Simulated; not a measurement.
# SrHfO3 (001), SrO faces on V(100): work function and capacitance

Aim: how a film of SrHfO3 (001), SrO faces changes the work function of V(100), and how thick it looks to a field.

Method: plane-wave DFT, PBEsol, built-in PAW.

### 1. Set-up

The cell holds 10 atoms: 10 V. Its edges and angles: a = 4.080 Å, b = 4.080 Å, c = 24.265 Å, α = 90.0°, β = 90.0°, γ = 90.0°. Vacuum lies along c.

### 2. The bare metal

The metal alone, strained to the film's lattice, gives the work function from which the change is counted. The dipole correction removes the false field that a one-sided slab makes across the periodic vacuum, so each face gets a flat vacuum level of its own.

File input.yaml:

```yaml
crystal:
  lattice:
    - [4.08, 0.0, 0.0]
    - [0.0, 4.08, 0.0]
    - [0.0, 0.0, 24.2650762468]
  atoms:
    - { symbol: V, position: [0.0, 0.0, 0.3709034296] }
    - { symbol: V, position: [0.5, 0.5, 0.3709034296] }
    - { symbol: V, position: [0.0, 0.5, 0.4354517148] }
    - { symbol: V, position: [0.5, 0.0, 0.4354517148] }
    - { symbol: V, position: [0.0, 0.0, 0.5] }
    - { symbol: V, position: [0.5, 0.5, 0.5] }
    - { symbol: V, position: [0.0, 0.5, 0.5645482852] }
    - { symbol: V, position: [0.5, 0.0, 0.5645482852] }
    - { symbol: V, position: [0.0, 0.0, 0.6290965704] }
    - { symbol: V, position: [0.5, 0.5, 0.6290965704] }
kpoints:
  mp_grid: { grid: [8, 8, 1] }
hamiltonian:
  xc: pbesol
scf:
  occupations: { method: fermi_dirac, width: 0.1 }
  convergence: { dr2_threshold: 1.0e-09 }
efield:
  axis: 3
  dipole_correction: true
  ramp_position: 0.97
  ramp_width: 0.06
relax:
  f_tol: 0.01
  max_steps: 90
  constraints: [{ sites: [0, 1, 2, 3] }]
output:
  write_potential: true
  write_density: true
  volumetric_format: npy
```

Launch:

```sh
> dft run input.yaml --threads 4 --pin off --max-ram 12288MiB --backend cpu --events-out ev --progress --plain --runs-dir out
```

Numbers of over 12 decimals in the logs are rounded to 6 here.

Output:

```text
Engine: dft, aarch64-unknown-linux-gnu
Pseudopotentials: kind: paw
Pseudopotential: V, paw, valence charge 13, recommended cutoff 420 eV (normal), V.paw
Functional definition: PBEsol
  exchange = pbesol_x
  correlation = pbesol_c
Crystal: 10 atoms, lattice volume = 403.926 Å³
Basis set: ecut = 420 eV, 7905 PW (Γ), exchange–correlation on 60×60×360 points (8 copies of the dense FFT grid, shifted against one another)
Bands: 78, of which v1, the nominal top of the filled ones, is band 65 counted from 1 (64 counted from 0)
Symmetry: 16 space group operations
k-points: 15 of 64
Non-local potential: V, projectors of the file, l = 0: 3, l = 1: 2, l = 2: 3, l = 3: 1
PAW form: soft (Blöchl's): semilocal exchange-correlation on the pseudo side does not see the compensation charge
PAW frozen core: V, regenerated for the run's functional, and the local potential with it (the file was generated under x = pbe(κ = 0.804, μ = 0.219515), c = pbe(β = 0.066725))
PAW one-centre angular grid: V, 590 points (default); XC on 64 Gauss nodes
Initial density: superposition of atomic densities (neutral atoms: chi_scale 0, normalization atom), corrected by the library's trained network
Initial wavefunctions: pseudopotential atomic-orbital guess
Functional: x = pbesol(κ = 0.804, μ = 0.123457), c = pbesol(β = 0.046)
SCF iter   1: F=—  HF=-28846.775018 eV  |F-HF|=—  |Δ(HF+E_count)|=         —  Δρ=9.41e-3  dr2=3.31e-1  ethr=1.77e-3  p=-0.000 e·Å  D=-4.50e-14 V/Å  ΔV_dip=0.00 eV  dr2_dipole=4.08e-8  V_vac-E_F(+/−)=4.06/4.06 eV  ⟨swp⟩=9.2  Hψ=5013  notcnv=0
efield: sawtooth ramp at fractional position 0.9700 (set: `efield.ramp_position`, or a place that a band, a saddle search or an elastic batch's reference lends), width 0.0600; the density the first Hamiltonian is built on has a dipole p = -0.000 e·Å; the dipole correction subtracts the counter field D = -4.50e-14 V/Å, which shifts the + side's vacuum level by +0.00 eV against the − side's; the planar-averaged density in the ramp window peaks in size at 2.4e-5 e/Å³
preconditioner: auto → LDOS  [metal: Δε(μ)=0.012 eV  Ē_g=2.567 eV  σ=0.100 eV  W_gap=0.03  n_scr=88 (ndim 8)  ℏωp=13.1 eV  f_vac=0.592  D(μ)=15.19/eV (n_scr^D=132)  β→1.0]
SCF iter   2: F=—  HF=-28846.780390 eV  |F-HF|=—  |Δ(HF+E_count)|=   5.37e-3  Δρ=8.49e-3  dr2=2.05e-1  ethr=2.55e-4  p=0.000 e·Å  D=8.69e-6 V/Å  ΔV_dip=-0.00 eV  dr2_dipole=4.29e-8  V_vac-E_F(+/−)=4.10/4.10 eV  ⟨swp⟩=3.1  Hψ=2764  notcnv=0
SCF iter   3: F=—  HF=-28846.724433 eV  |F-HF|=—  |Δ(HF+E_count)|=   5.60e-2  Δρ=2.13e-3  dr2=2.87e-2  ethr=1.58e-4  p=0.000 e·Å  D=3.91e-6 V/Å  ΔV_dip=-0.00 eV  dr2_dipole=1.11e-8  V_vac-E_F(+/−)=4.08/4.08 eV  ⟨swp⟩=2.7  Hψ=2191  notcnv=0
SCF iter   4: F=—  HF=-28846.722482 eV  |F-HF|=—  |Δ(HF+E_count)|=   1.95e-3  Δρ=6.53e-4  dr2=3.04e-3  ethr=2.21e-5  p=-0.000 e·Å  D=-3.94e-8 V/Å  ΔV_dip=0.00 eV  dr2_dipole=8.44e-12  V_vac-E_F(+/−)=4.11/4.11 eV  ⟨swp⟩=2.3  Hψ=1686  notcnv=0
SCF iter   5: F=—  HF=-28846.722351 eV  |F-HF|=—  |Δ(HF+E_count)|=   1.31e-4  Δρ=2.89e-4  dr2=5.24e-4  ethr=2.34e-6  p=-0.000 e·Å  D=-1.24e-6 V/Å  ΔV_dip=0.00 eV  dr2_dipole=1.25e-10  V_vac-E_F(+/−)=4.14/4.14 eV  ⟨swp⟩=2.3  Hψ=1546  notcnv=0
SCF iter   6: F=—  HF=-28846.722377 eV  |F-HF|=—  |Δ(HF+E_count)|=   2.58e-5  Δρ=2.07e-4  dr2=2.50e-4  ethr=4.03e-7  p=-0.000 e·Å  D=-5.19e-7 V/Å  ΔV_dip=0.00 eV  dr2_dipole=3.83e-12  V_vac-E_F(+/−)=4.15/4.15 eV  ⟨swp⟩=2.9  Hψ=1753  notcnv=0
SCF iter   7: F=—  HF=-28846.722375 eV  |F-HF|=—  |Δ(HF+E_count)|=   2.34e-6  Δρ=8.95e-5  dr2=5.88e-5  ethr=1.93e-7  p=-0.000 e·Å  D=-5.28e-8 V/Å  ΔV_dip=0.00 eV  dr2_dipole=6.46e-11  V_vac-E_F(+/−)=4.16/4.16 eV  ⟨swp⟩=1.9  Hψ=1489  notcnv=0
SCF iter   8: F=—  HF=-28846.722247 eV  |F-HF|=—  |Δ(HF+E_count)|=   1.28e-4  Δρ=3.14e-5  dr2=5.81e-6  ethr=4.52e-8  p=-0.000 e·Å  D=-5.98e-8 V/Å  ΔV_dip=0.00 eV  dr2_dipole=1.92e-12  V_vac-E_F(+/−)=4.17/4.17 eV  ⟨swp⟩=2.1  Hψ=1528  notcnv=0
SCF iter   9: F=—  HF=-28846.722725 eV  |F-HF|=—  |Δ(HF+E_count)|=   4.79e-4  Δρ=7.33e-6  dr2=3.39e-7  ethr=4.47e-9  p=-0.000 e·Å  D=-2.58e-8 V/Å  ΔV_dip=0.00 eV  dr2_dipole=1.45e-11  V_vac-E_F(+/−)=4.17/4.17 eV  ⟨swp⟩=3.0  Hψ=2128  notcnv=0
SCF iter  10: F=—  HF=-28846.722725 eV  |F-HF|=—  |Δ(HF+E_count)|=   3.25e-8  Δρ=2.56e-6  dr2=3.30e-8  ethr=2.61e-10  p=-0.000 e·Å  D=-1.79e-8 V/Å  ΔV_dip=0.00 eV  dr2_dipole=2.59e-12  V_vac-E_F(+/−)=4.17/4.17 eV  ⟨swp⟩=3.3  Hψ=2484  notcnv=0
SCF iter  11: F=—  HF=-28846.722725 eV  |F-HF|=—  |Δ(HF+E_count)|=   4.52e-8  Δρ=8.08e-7  dr2=4.79e-9  ethr=2.54e-11  p=-0.000 e·Å  D=-1.15e-8 V/Å  ΔV_dip=0.00 eV  dr2_dipole=4.31e-12  V_vac-E_F(+/−)=4.17/4.17 eV  ⟨swp⟩=3.1  Hψ=2117  notcnv=0
SCF iter  12: F=-28846.722725 eV  HF=-28846.722725 eV  |F-HF|=5.64e-10  |Δ(HF+E_count)|=   7.43e-9  Δρ=3.16e-7  dr2=4.28e-10  ethr=1.00e-12  p=0.000 e·Å  D=1.03e-9 V/Å  ΔV_dip=-0.00 eV  dr2_dipole=9.41e-13  V_vac-E_F(+/−)=4.17/4.17 eV  ⟨swp⟩=9.7  Hψ=7177  notcnv=0
SCF 1 converged in 12 iterations: F = -28846.722725 eV  dr2 = 4.28e-10
  greatest PAW one-centre occupation: 1.000 electrons in one spin orbital (limit 2), on the V atom at site 3 (counted from 0), in its partial waves of l = 0
relax step   1: F+E_penalty+E_count = -28846.72272541 eV  Δ(F+E_penalty+E_count) = +0.000e0 eV  max|allowed force component| = 9.397e-1 eV/Å  Δτ_max = 0.0000 Å  (12 SCF iters, accepted)
Initial density: handed on by an earlier stage of this run
Initial wavefunctions: those handed on with the density
SCF iter   1: F=—  HF=-28847.472579 eV  |F-HF|=—  |Δ(HF+E_count)|=         —  Δρ=3.08e-2  dr2=1.80e1  ethr=3.10e-3  p=0.000 e·Å  D=6.56e-7 V/Å  ΔV_dip=-0.00 eV  dr2_dipole=1.64e0  V_vac-E_F(+/−)=4.22/4.22 eV  ⟨swp⟩=4.5  Hψ=2794  notcnv=0
efield: sawtooth ramp at fractional position 0.9700 (set: `efield.ramp_position`, or a place that a band, a saddle search or an elastic batch's reference lends), width 0.0600; the density the first Hamiltonian is built on has a dipole p = 0.000 e·Å; the dipole correction subtracts the counter field D = 6.56e-7 V/Å, which shifts the + side's vacuum level by -0.00 eV against the − side's; the planar-averaged density in the ramp window peaks in size at 3.4e-6 e/Å³
preconditioner: auto → LDOS  [metal: Δε(μ)=0.005 eV  Ē_g=2.724 eV  σ=0.100 eV  W_gap=0.01  n_scr=88 (ndim 8)  ℏωp=13.1 eV  f_vac=0.596  D(μ)=13.93/eV (n_scr^D=114)  β→1.0]
SCF iter   2: F=—  HF=-28847.153988 eV  |F-HF|=—  |Δ(HF+E_count)|=   3.19e-1  Δρ=1.97e-2  dr2=6.75e0  ethr=3.10e-3  p=0.063 e·Å  D=2.82e-2 V/Å  ΔV_dip=-0.68 eV  dr2_dipole=8.85e-1  V_vac-E_F(+/−)=3.50/4.18 eV  ⟨swp⟩=3.5  Hψ=1956  notcnv=0
[...]
SCF iter  13: F=-28846.985255 eV  HF=-28846.985255 eV  |F-HF|=6.91e-11  |Δ(HF+E_count)|=  2.04e-10  Δρ=1.03e-7  dr2=6.69e-11  ethr=1.00e-12  p=0.016 e·Å  D=7.05e-3 V/Å  ΔV_dip=-0.17 eV  dr2_dipole=1.43e-14  V_vac-E_F(+/−)=3.99/4.16 eV  ⟨swp⟩=8.8  Hψ=6745  notcnv=0
SCF 3 converged in 13 iterations: F = -28846.985255 eV  dr2 = 6.69e-11
relax step   3: F+E_penalty+E_count = -28846.98525514 eV  Δ(F+E_penalty+E_count) = -4.709e-2 eV  max|allowed force component| = 5.817e-2 eV/Å  Δτ_max = 0.1180 Å  (13 SCF iters, accepted)
SCF iter   1: F=—  HF=-28846.987663 eV  |F-HF|=—  |Δ(HF+E_count)|=         —  Δρ=2.00e-3  dr2=5.87e-2  ethr=2.09e-4  p=0.016 e·Å  D=7.05e-3 V/Å  ΔV_dip=-0.17 eV  dr2_dipole=1.15e-3  V_vac-E_F(+/−)=3.99/4.16 eV  ⟨swp⟩=2.0  Hψ=1767  notcnv=0
efield: sawtooth ramp at fractional position 0.9700 (set: `efield.ramp_position`, or a place that a band, a saddle search or an elastic batch's reference lends), width 0.0600; the density the first Hamiltonian is built on has a dipole p = 0.016 e·Å; the dipole correction subtracts the counter field D = 7.05e-3 V/Å, which shifts the + side's vacuum level by -0.17 eV against the − side's; the planar-averaged density in the ramp window peaks in size at 3.8e-6 e/Å³
preconditioner: auto → LDOS  [metal: Δε(μ)=0.007 eV  Ē_g=2.651 eV  σ=0.100 eV  W_gap=0.02  n_scr=88 (ndim 8)  ℏωp=13.1 eV  f_vac=0.600  D(μ)=15.34/eV (n_scr^D=132)  β→1.0]
SCF iter   2: F=—  HF=-28846.985762 eV  |F-HF|=—  |Δ(HF+E_count)|=   1.90e-3  Δρ=9.52e-4  dr2=1.39e-2  ethr=4.52e-5  p=0.014 e·Å  D=6.07e-3 V/Å  ΔV_dip=-0.15 eV  dr2_dipole=1.69e-3  V_vac-E_F(+/−)=4.01/4.16 eV  ⟨swp⟩=1.3  Hψ=1355  notcnv=0
SCF iter   3: F=—  HF=-28846.985406 eV  |F-HF|=—  |Δ(HF+E_count)|=   3.55e-4  Δρ=1.82e-4  dr2=4.38e-4  ethr=1.07e-5  p=0.015 e·Å  D=6.70e-3 V/Å  ΔV_dip=-0.16 eV  dr2_dipole=7.10e-7  V_vac-E_F(+/−)=4.00/4.16 eV  ⟨swp⟩=2.0  Hψ=1469  notcnv=0
SCF iter   4: F=—  HF=-28846.985378 eV  |F-HF|=—  |Δ(HF+E_count)|=   2.85e-5  Δρ=5.08e-5  dr2=3.30e-5  ethr=3.37e-7  p=0.015 e·Å  D=6.67e-3 V/Å  ΔV_dip=-0.16 eV  dr2_dipole=9.51e-6  V_vac-E_F(+/−)=4.00/4.16 eV  ⟨swp⟩=3.1  Hψ=1916  notcnv=0
SCF iter   5: F=—  HF=-28846.985289 eV  |F-HF|=—  |Δ(HF+E_count)|=   8.92e-5  Δρ=1.86e-5  dr2=3.27e-6  ethr=2.54e-8  p=0.015 e·Å  D=6.72e-3 V/Å  ΔV_dip=-0.16 eV  dr2_dipole=9.16e-7  V_vac-E_F(+/−)=3.99/4.16 eV  ⟨swp⟩=2.9  Hψ=1959  notcnv=0
SCF iter   6: F=—  HF=-28846.985770 eV  |F-HF|=—  |Δ(HF+E_count)|=   4.81e-4  Δρ=3.68e-6  dr2=2.85e-7  ethr=2.52e-9  p=0.015 e·Å  D=6.74e-3 V/Å  ΔV_dip=-0.16 eV  dr2_dipole=1.34e-7  V_vac-E_F(+/−)=3.99/4.16 eV  ⟨swp⟩=2.3  Hψ=1672  notcnv=0
SCF iter   7: F=—  HF=-28846.985770 eV  |F-HF|=—  |Δ(HF+E_count)|=   1.53e-7  Δρ=1.86e-6  dr2=3.23e-8  ethr=2.19e-10  p=0.015 e·Å  D=6.76e-3 V/Å  ΔV_dip=-0.16 eV  dr2_dipole=6.95e-10  V_vac-E_F(+/−)=3.99/4.16 eV  ⟨swp⟩=2.5  Hψ=1713  notcnv=0
SCF iter   8: F=—  HF=-28846.985770 eV  |F-HF|=—  |Δ(HF+E_count)|=   1.72e-8  Δρ=6.16e-7  dr2=6.12e-9  ethr=2.48e-11  p=0.015 e·Å  D=6.77e-3 V/Å  ΔV_dip=-0.16 eV  dr2_dipole=1.31e-10  V_vac-E_F(+/−)=3.99/4.16 eV  ⟨swp⟩=2.8  Hψ=1991  notcnv=0
SCF iter   9: F=—  HF=-28846.985770 eV  |F-HF|=—  |Δ(HF+E_count)|=   7.47e-9  Δρ=4.70e-7  dr2=1.22e-9  ethr=4.71e-12  p=0.015 e·Å  D=6.77e-3 V/Å  ΔV_dip=-0.16 eV  dr2_dipole=2.17e-12  V_vac-E_F(+/−)=3.99/4.16 eV  ⟨swp⟩=3.0  Hψ=1898  notcnv=0
SCF iter  10: F=-28846.985770 eV  HF=-28846.985770 eV  |F-HF|=3.89e-10  |Δ(HF+E_count)|=   1.59e-9  Δρ=1.86e-7  dr2=1.91e-10  ethr=1.00e-12  p=0.015 e·Å  D=6.77e-3 V/Å  ΔV_dip=-0.16 eV  dr2_dipole=8.57e-12  V_vac-E_F(+/−)=3.99/4.16 eV  ⟨swp⟩=8.6  Hψ=6498  notcnv=0
SCF 4 converged in 10 iterations: F = -28846.985770 eV  dr2 = 1.91e-10
relax step   4: F+E_penalty+E_count = -28846.98577019 eV  Δ(F+E_penalty+E_count) = -5.150e-4 eV  max|allowed force component| = 6.508e-3 eV/Å  Δτ_max = 0.0093 Å  (10 SCF iters, accepted)
NSCF: frozen V_eff on 15 k-points
the search or the solves at the SCF's close seem to have found levels that the self-consistency loop had missed (the run counts 1). By its estimate they hold 2.18e-9 electrons. The energies and the density leave them out; if the run goes on with those levels, later outputs use occupations computed again with them
WARN: The output density's exchange-correlation potential varies sharply where the density is thin. Do not read a vacuum level from v_tot or v_xc, or from such a field of the output density. On a cell that repeats whose density bears no net charge and no dipole along the vacuum's axis use v_es (v_loc + v_h of the components); under efield.dipole_correction with no amplitude use v_es + v_field, which holds any externa [...]
SCF converged after 10 iterations
Free energy (F): -28846.985770 eV
Harris-Foulkes:  -28846.985770 eV  (|F-HF|=3.89e-10)
Internal energy: -28846.483517 eV  (E = F + TS)
E sigma→0 (E₀):  -28846.734644 eV
Entropy (-TS):   -0.502253 eV (-50.225 meV/atom)
Fermi energy:    2.963677 eV
Dipole field:    D = 0.006771 V/Å  (p = 0.015115 e·Å, saw-weighted, corrected)
Work function:   Φ+ = 3.9933 eV   Φ− = 4.1576 eV
Levels:          The Fermi level and band energies are counted from a zero that moves with the ramp; work functions are not
--- Per-component energies (eV) ---
  E_band       = -3222.976130
  E_kinetic    = 3361.903659
  E_local      = -187749.284904  (includes V_loc(G=0)·N_el)
  E_nonlocal   = -430.174236
  E_hartree    = 92608.397952
  E_xc         = -1289.647162
  E_vxc        = -1641.764375  (∫ρ·V_xc dr)
  E_paw        = -10868.489642  (= ΣΔE_a)
  E_vpaw       = -1980.536575  (= ΣTr[D̂ρ^β])
  E_aug_tail   = 0.002644  (compensation charges beyond the density's cutoff)
  E_efield     = 0.000051  (sawtooth field / dipole correction)
  E_vefield    = 0.082645  (∫n·V_field dr)
  E_ewald      = 75519.311330
  E_core_change = 1.496791  (= ΣΔE_core)
  E_smearing   = -0.502253  (= −TS)
  E_closure    = 0.000000  (closes the sum)
  Σ components = -28846.985770   (vs F -28846.985770, Δ=0.00e0)
--- Forces (eV/Å), atoms counted from 1 ---
  atom   1  V      0.00000000    -0.00000000     1.02283425
  atom   2  V      0.00000000    -0.00000000     1.02283425
  atom   3  V     -0.00000000     0.00000000    -1.02298553
  atom   4  V     -0.00000000    -0.00000000    -1.02298553
  atom   5  V     -0.00000000    -0.00000000     0.00650767
  atom   6  V     -0.00000000     0.00000000     0.00650767
  atom   7  V      0.00000000     0.00000000    -0.00486064
  atom   8  V      0.00000000     0.00000000    -0.00486064
  atom   9  V      0.00000000    -0.00000000    -0.00148715
  atom  10  V      0.00000000     0.00000000    -0.00148715
  max |Σ_I F_I| component: 1.72e-5 eV/Å
--- Band table (eV; the first three rows and the last of 15) ---
  k-point 0: bands = [... 61 lower, 3.0313, 3.0313, 3.1325, 3.1325, 3.3134, 3.3134, 3.4827, 3.5278, ... 9 higher]
  k-point 1: bands = [... 61 lower, 2.8956, 2.9054, 2.9527, 3.1347, 3.2322, 3.2626, 3.4220, 3.5347, ... 9 higher]
  k-point 2: bands = [... 61 lower, 2.5203, 2.6039, 2.7278, 3.0206, 3.1610, 3.1984, 3.3378, 3.4881, ... 9 higher]
  k-point 14: bands = [... 61 lower, 2.7021, 2.7145, 2.7145, 2.7631, 2.7631, 3.2495, 3.2495, 3.6192, ... 9 higher]
--- Relaxed structure (4 steps of the walk, 4 accepted, 0 SCFs on fresh bases) ---
  F+E_penalty+E_count = -28846.98577019 eV   max|allowed force component| = 6.508e-3 eV/Å
  atoms:
    - { symbol: V, position: [0.0, 0.0, 0.3709034296] }
    - { symbol: V, position: [0.5, 0.5, 0.3709034296] }
    - { symbol: V, position: [0.0, 0.5, 0.435452] }
    - { symbol: V, position: [0.5, 0.0, 0.435452] }
    - { symbol: V, position: [0, 0, 0.497458] }
    - { symbol: V, position: [0.5, 0.5, 0.497458] }
    - { symbol: V, position: [0, 0.5, 0.560279] }
    - { symbol: V, position: [0.5, 0, 0.560279] }
    - { symbol: V, position: [0, 0, 0.616586] }
    - { symbol: V, position: [0.5, 0.5, 0.616586] }
```

It took 69 s on 4 threads of Arm Neoverse V1, shared host; peak memory 1.1 GiB; 4.6 min of CPU time.

This run has no spin polarisation, although V can carry a moment.

The steps of the relaxation:

```
step  energy less that of the first step (eV)  largest force component (eV/Å)
   1                                   0.0000                          0.9397
   2                                  -0.2154                          0.4671
   3                                  -0.2625                          0.0582
   4                                  -0.2630                          0.0065
```

Forces are held to the 16 operations that the run works with; a distortion that breaks them can't arise in this run.

The atoms that moved most (Å):

```
atom     dx     dy      dz  length
 V10  0.000  0.000  -0.304   0.304
  V9  0.000  0.000  -0.304   0.304
  V7  0.000  0.000  -0.104   0.104
  V8  0.000  0.000  -0.104   0.104
  V5  0.000  0.000  -0.062   0.062
  V6  0.000  0.000  -0.062   0.062
```

This step gave:

| Item | Value |
| --- | --- |
| energy at zero smearing | -28846.7346 eV |
| work function, upper face | 3.993 eV |
| work function, lower face | 4.158 eV |
| dipole along the normal | 0.01511 e·Å |
| step between the vacuum levels | -0.1643 eV |

Running mean over 1.566 and then 4.08 Å of the planar mean; the ramp of the sawtooth is left out. Electron's electrostatic potential energy less the Fermi level against z:

z (Å), electron's electrostatic potential energy less the Fermi level (eV) and a bar from the least value:
```
      3.0       4.16 ##############################
      3.5       4.15 ##############################
      4.0       4.15 ##############################
      4.5       4.12 ##############################
      5.0       4.06 ##############################
      5.5       3.87 #############################
      6.0       3.36 ############################
      6.5       2.37 ##########################
      7.0       0.99 #######################
      7.5      -0.55 ###################
      8.0      -2.08 ################
      8.5      -3.60 ############
      9.0      -5.11 #########
      9.5      -6.54 ######
     10.0      -7.68 ###
     10.5      -8.34 ##
     11.0      -8.57 #
     11.5      -8.63 #
     12.0      -8.76 #
     12.5      -8.94 
     13.0      -9.03 
     13.5      -8.79 #
     14.0      -8.08 ##
     14.5      -6.92 #####
     15.0      -5.51 ########
     15.5      -4.00 ###########
     16.0      -2.38 ###############
     16.5      -0.69 ###################
     17.0       0.97 #######################
     17.5       2.35 ##########################
     18.0       3.28 ############################
     18.5       3.74 #############################
     19.0       3.91 #############################
     19.5       3.96 ##############################
     20.0       3.98 ##############################
     20.5       3.99 ##############################
     21.0       3.99 ##############################
```

The relaxation took 4 steps and lowered the energy by 0.26 eV; the largest force on the free atoms ends at 0.0065 eV/Å.

The work function of the upper face is 3.99 eV.

[end of part 1 of 5]

[Logs are printed without paths, hosts, clocks, repeated set-up lines and the standing remarks that a program may print on its own settings, such as how far it seeks lower states.]

[Hosts, paths, dates, database ids (printed as entryN), source tags and the programs' standing remarks are cut or masked in the printed files.]

[Maps of the electrostatic potential energy from the program leave out the sawtooth potential of an applied field or a dipole correction, so their vacuum need not be flat; planar profiles and work functions include it.]
